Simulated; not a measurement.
## 1T-HfO2 under 2H-MoS2, AA': dipole of the cell against applied field, fitted and tested on a withheld row

System: 1T-HfO2 under 2H-MoS2, AA', 2 O, 1 Hf, 2 S and 1 Mo in the cell. Cell as run: a = 3.206, b = 3.206, c = 25.919 Å, angles 90.0, 90.0, 120.0°, 6 atoms. From the study “Stack of 1T-HfO2 under 2H-MoS2, upper layer turned by 180° in a perpendicular field”.

Method: plane-wave DFT, PBE-D4, built-in PAW; response to a field along the normal, atoms held. Semilocal functionals give gaps that are too small, and excitons are not included. The field series itself is without spin-orbit coupling.

Computed values, one withheld:

| applied field (V/Å) | dipole of the cell (e·Å) |
| --- | --- |
| -0.2 | -0.0740 |
| -0.1 | ? |
| 0 | 0.0053 |
| 0.1 | 0.0449 |
| 0.2 | 0.0845 |
| 0.35 | 0.1439 |

Q: Fit the rows given and predict the dipole of the cell at applied field = -0.1 V/Å.

**Law.** In a weak field the induced dipole is proportional to the field, so the points should lie on a straight line whose intercept is the permanent dipole. In symbols, p = c0 + c1 F, with dipole of the cell in e·Å.

**Fit.** Least squares on 5 rows: the means are 0.09 for F and 0.04092 for the value; the sums about the means are Sxx = 0.172 and Sxy = 0.068141. So c1 = Sxy/Sxx = 0.396169 and c0 = 0.04092 − c1 × 0.09 = 0.0052648.

| applied field (V/Å) | computed | fit | computed − fit |
| --- | --- | --- | --- |
| -0.2 | -0.0740 | -0.07397 | -0.00003 |
| 0 | 0.0053 | 0.00526 | 0.00004 |
| 0.1 | 0.0449 | 0.04488 | 0.00002 |
| 0.2 | 0.0845 | 0.08450 | 0.00000 |
| 0.35 | 0.1439 | 0.14392 | -0.00002 |

The slope, 0.396 e Å²/V, is the response of the cell; times 14.40 eV Å it is a polarisability volume α of 5.7 Å³. Over the cell's area of 8.904 Å², 4πα/A = 8.05 Å, which in a slab model is d (1 − 1/ε).

**Prediction.** At applied field = -0.1 V/Å the law predicts -0.03435 e·Å. The computed value is -0.0344 e·Å, within one unit of its last digit of the prediction. The row lies between fitted rows, so this is an interpolation. The miss is of the size of the rounding of the printed values.

Measured cost of this study's runs, whether or not they are used above (PBE-D4, HfMoS2O2, 6 atoms, k-mesh 18×18×1, cutoff 420 eV), all on 4 threads of Arm Neoverse V1, shared host:

| run | runs | wall time |
| --- | --- | --- |
| SCF, bands and DOS | 2 | 29 to 31 s each |
| SCF and bands | 4 | 20 to 22 s each |

[Hosts, paths, dates, database ids (printed as entryN), source tags and the programs' standing remarks are cut or masked in the printed files.]

[Maps of the electrostatic potential energy from the program leave out the sawtooth potential of an applied field or a dipole correction, so their vacuum need not be flat; planar profiles and work functions include it.]
